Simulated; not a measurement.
# W(110) / 3 × (3 Nb(110), 3 W(110)) / W(110): do interface resistances add?, part 2 of 2

Aim: resistance against the number of bilayers, first W(110) / 3 × (3 Nb(110), 3 W(110)) / W(110).

unnamed code; plane-wave DFT, PBE, PAW files; ballistic transport by layer matching (Landauer), zero bias; PAW set soft_1.

So far. Step 2 (With 3 films): The lead's potential steps by 5.4 meV from period to period, small in itself. The program estimates the junction's conductance to 12 % from the k-mesh, 0.1 % from the leads' distance from neutral and 6.7 % from their steps. Step 3 (With 4 films, bilayers 4): The conductance of the junction is 3.2e14 S/m², 3.5 % under the 3.3e14 S/m² of the last finished run, within the error estimates, leads' steps apart, of 12 and 12 %. The estimate from the leads' steps, 21 %, is larger still.

**4. With 5 films, bilayers 5**

The stack now holds 5 films; the k-mesh follows the cell, and the energies span -0.27 to 0.27 eV.

System of this step: W(110) / 5 × (3 Nb(110), 3 W(110)) / W(110). The cell holds 36 atoms: 21 W and 15 Nb. Its edges and angles: a = 2.741 Å, b = 2.741 Å, c = 85.269 Å, α = 90.0°, β = 90.0°, γ = 109.5°. It derives from W and Nb. Regions: lead, 9 atoms (9 W); films, 27 atoms (15 Nb and 12 W). The structure is stacked along c, and the current runs across the ab planes.

The input, input.yaml:

```yaml
crystal:
  lattice:
    - [1.5824, -2.2378515411, 0.0]
    - [1.5824, 2.2378515411, 0.0]
    - [0.0, 0.0, 85.2694675614]
  atoms:
    - { symbol: W, position: [0.0, 0.0, 0.0131222324] }
    - { symbol: W, position: [0.5, 0.5, 0.0393666972] }
    - { symbol: W, position: [0.0, 0.0, 0.065611162] }
    - { symbol: W, position: [0.5, 0.5, 0.0918556268] }
    - { symbol: Nb, position: [0.0, 0.0, 0.1199400672] }
    - { symbol: Nb, position: [0.5, 0.5, 0.1498644831] }
    - { symbol: Nb, position: [0.0, 0.0, 0.1797888991] }
    - { symbol: W, position: [0.5, 0.5, 0.2078733394] }
[... 24 atom lines left out ...]
    - { symbol: W, position: [0.0, 0.0, 0.9081443732] }
    - { symbol: W, position: [0.5, 0.5, 0.934388838] }
    - { symbol: W, position: [0.0, 0.0, 0.9606333028] }
    - { symbol: W, position: [0.5, 0.5, 0.9868777676] }
kpoints:
  mp_grid: { grid: [14, 14, 1] }
hamiltonian:
  xc: pbe
  pseudopotentials: { kind: paw, paw: { folder: soft_1 } }
scf:
  occupations: { method: fermi_dirac, width: 0.1 }
output:
  transmission:
    leads: [[0, 1]]
    kmesh: [28, 28]
    e_range: [-0.27, 0.27]
    de: 0.036
  write_potential: true
  write_density: true
  volumetric_format: npy
```

Started as:

```
> dft run input.yaml --threads 4 --pin off --max-ram 8192MiB --backend cpu --events-out ev --progress --plain --runs-dir out
```

Run time: 9.7 min. Hardware: 4 threads of AMD EPYC 7B13 (Zen 3), shared host; peak memory 7 GiB; 37 min of CPU time.

This step gave:

- free energy: -286389.6872 eV
- energy at zero smearing: -286389.2953 eV
- Fermi energy: 20.24 eV
- step of the lead's potential: 5.3 meV
- estimated errors of the lead's conductance: 0, 8.4, 0.3 % (band edges, k-mesh, distance from neutral)
- lead conductance per cell: 0.8363 G₀
- conductance of the junction: 3.10e14 S/m²
- junction conductance per cell: 0.2833 G₀
- estimated errors of the junction's conductance: 0.1, 1, 12.1, 8.4, 0 % (energy step, band edges, k-mesh, leads' steps, distance from neutral)
- area resistance that the stack adds (contact term taken off, spin by spin): 2.133 fΩ m²

Per spin. The transmission, zone mean by energy, zero at the Fermi level:

| energy (eV) | transmission, zone mean |
| --- | --- |
| -0.270 | 0.289 |
| -0.234 | 0.260 |
| -0.198 | 0.265 |
| -0.162 | 0.278 |
| -0.126 | 0.272 |
| -0.090 | 0.274 |
| -0.054 | 0.294 |
| -0.018 | 0.296 |
| 0.018 | 0.281 |
| 0.054 | 0.284 |
| 0.090 | 0.299 |
| 0.126 | 0.306 |
| 0.162 | 0.301 |
| 0.198 | 0.288 |
| 0.234 | 0.295 |
| 0.270 | 0.298 |

The conductance of the junction is 3.1e14 S/m², 2.3 % under the 3.2e14 S/m² of the last finished run, within the error estimates, leads' steps apart, of 12 and 12 %.

**5. Cost and result by level**

Times are for 4 threads of AMD EPYC 7B13 (Zen 3), shared host. Results by setting:

| no. | bilayers | area resistance that the stack adds (contact term taken off, spin by spin) (fΩ m²) | conductance of the junction (S/m²) | time | memory (GiB) |
| --- | --- | --- | --- | --- | --- |
| 1 | 3 | 1.947 | 3.29e14 | 7.4 min | 3.8 |
| 2 | 4 | 2.058 | 3.17e14 | 6.1 min | 5.7 |
| 3 | 5 | 2.133 | 3.10e14 | 9.7 min | 7.0 |

**6. With 4 films**

A repeat with a deliberate mistake in the input, to see how the program answers it.

This step: plane-wave DFT, PBE, PAW files; ballistic transport by layer matching (Landauer), zero bias; changed: scf.occupations = {"method": "fixed"}, scf.max_iter = 80; PAW set soft_1.

System of this step: W(110) / 4 × (3 Nb(110), 3 W(110)) / W(110). The cell holds 30 atoms: 18 W and 12 Nb. Its edges and angles: a = 2.741 Å, b = 2.741 Å, c = 70.901 Å, α = 90.0°, β = 90.0°, γ = 109.5°. It derives from W and Nb. Regions: lead, 9 atoms (9 W); films, 21 atoms (12 Nb and 9 W). The structure is stacked along c, and the current runs across the ab planes.

The input, input.yaml:

```yaml
crystal:
  lattice:
    - [1.5824, -2.2378515411, 0.0]
    - [1.5824, 2.2378515411, 0.0]
    - [0.0, 0.0, 70.9009958984]
  atoms:
    - { symbol: W, position: [0.0, 0.0, 0.015781524] }
    - { symbol: W, position: [0.5, 0.5, 0.0473445721] }
    - { symbol: W, position: [0.0, 0.0, 0.0789076202] }
    - { symbol: W, position: [0.5, 0.5, 0.1104706682] }
    - { symbol: Nb, position: [0.0, 0.0, 0.1442465729] }
    - { symbol: Nb, position: [0.5, 0.5, 0.1802353341] }
    - { symbol: Nb, position: [0.0, 0.0, 0.2162240953] }
    - { symbol: W, position: [0.5, 0.5, 0.25] }
[... 18 atom lines left out ...]
    - { symbol: W, position: [0.0, 0.0, 0.8895293318] }
    - { symbol: W, position: [0.5, 0.5, 0.9210923798] }
    - { symbol: W, position: [0.0, 0.0, 0.9526554279] }
    - { symbol: W, position: [0.5, 0.5, 0.984218476] }
kpoints:
  mp_grid: { grid: [14, 14, 1] }
hamiltonian:
  xc: pbe
  pseudopotentials: { kind: paw, paw: { folder: soft_1 } }
scf:
  occupations: { method: fixed }
  max_iter: 80
output:
  transmission:
    leads: [[0, 1]]
    kmesh: [28, 28]
    e_range: [-0.27, 0.27]
    de: 0.036
  write_potential: true
  write_density: true
  volumetric_format: npy
```

It took 6.7 min on 4 threads; peak memory 5.5 GiB.

The run ended with an error after its SCF cycle had converged; no result of it is taken.

The program's message: “Error: transmission: the occupations are fixed, or their smearing has no width, and the bands show no gap above the filled ones: solve more bands, or use a smearing of finite width”

The fault put into the input: fixed occupations whatever the gap (scf.occupations = {"method": "fixed"}).

**7. Outcome**

| Quantity | Value |
| --- | --- |
| area resistance, 3 films | 1.95 fΩ m² |
| area resistance, 4 films | 2.06 fΩ m² |
| area resistance, 5 films | 2.13 fΩ m² |

The stack adds 1.9 fΩ m² with 3 films and 2.1 fΩ m² with 5. From 4 films on no step exceeds the two runs' error estimates together, so further interfaces add little that these runs resolve. Atoms sit on ideal sites and aren't relaxed. Spin-orbit coupling is left out, which matters for W. The program's error estimate for the conductance, leads' steps apart, is near 12 %. The program's estimate of the error from the leads' steps alone runs to 21 %, although the steps are small; only longer leads would test it. Nb(110) is compressed by 4.3 % in plane to fit W(110), at its own atomic volume.

[Logs are printed without paths, hosts, clocks, repeated set-up lines and the standing remarks that a program may print on its own settings, such as how far it seeks lower states.]

[Hosts, paths, dates, database ids (printed as entryN), source tags and the programs' standing remarks are cut or masked in the printed files.]
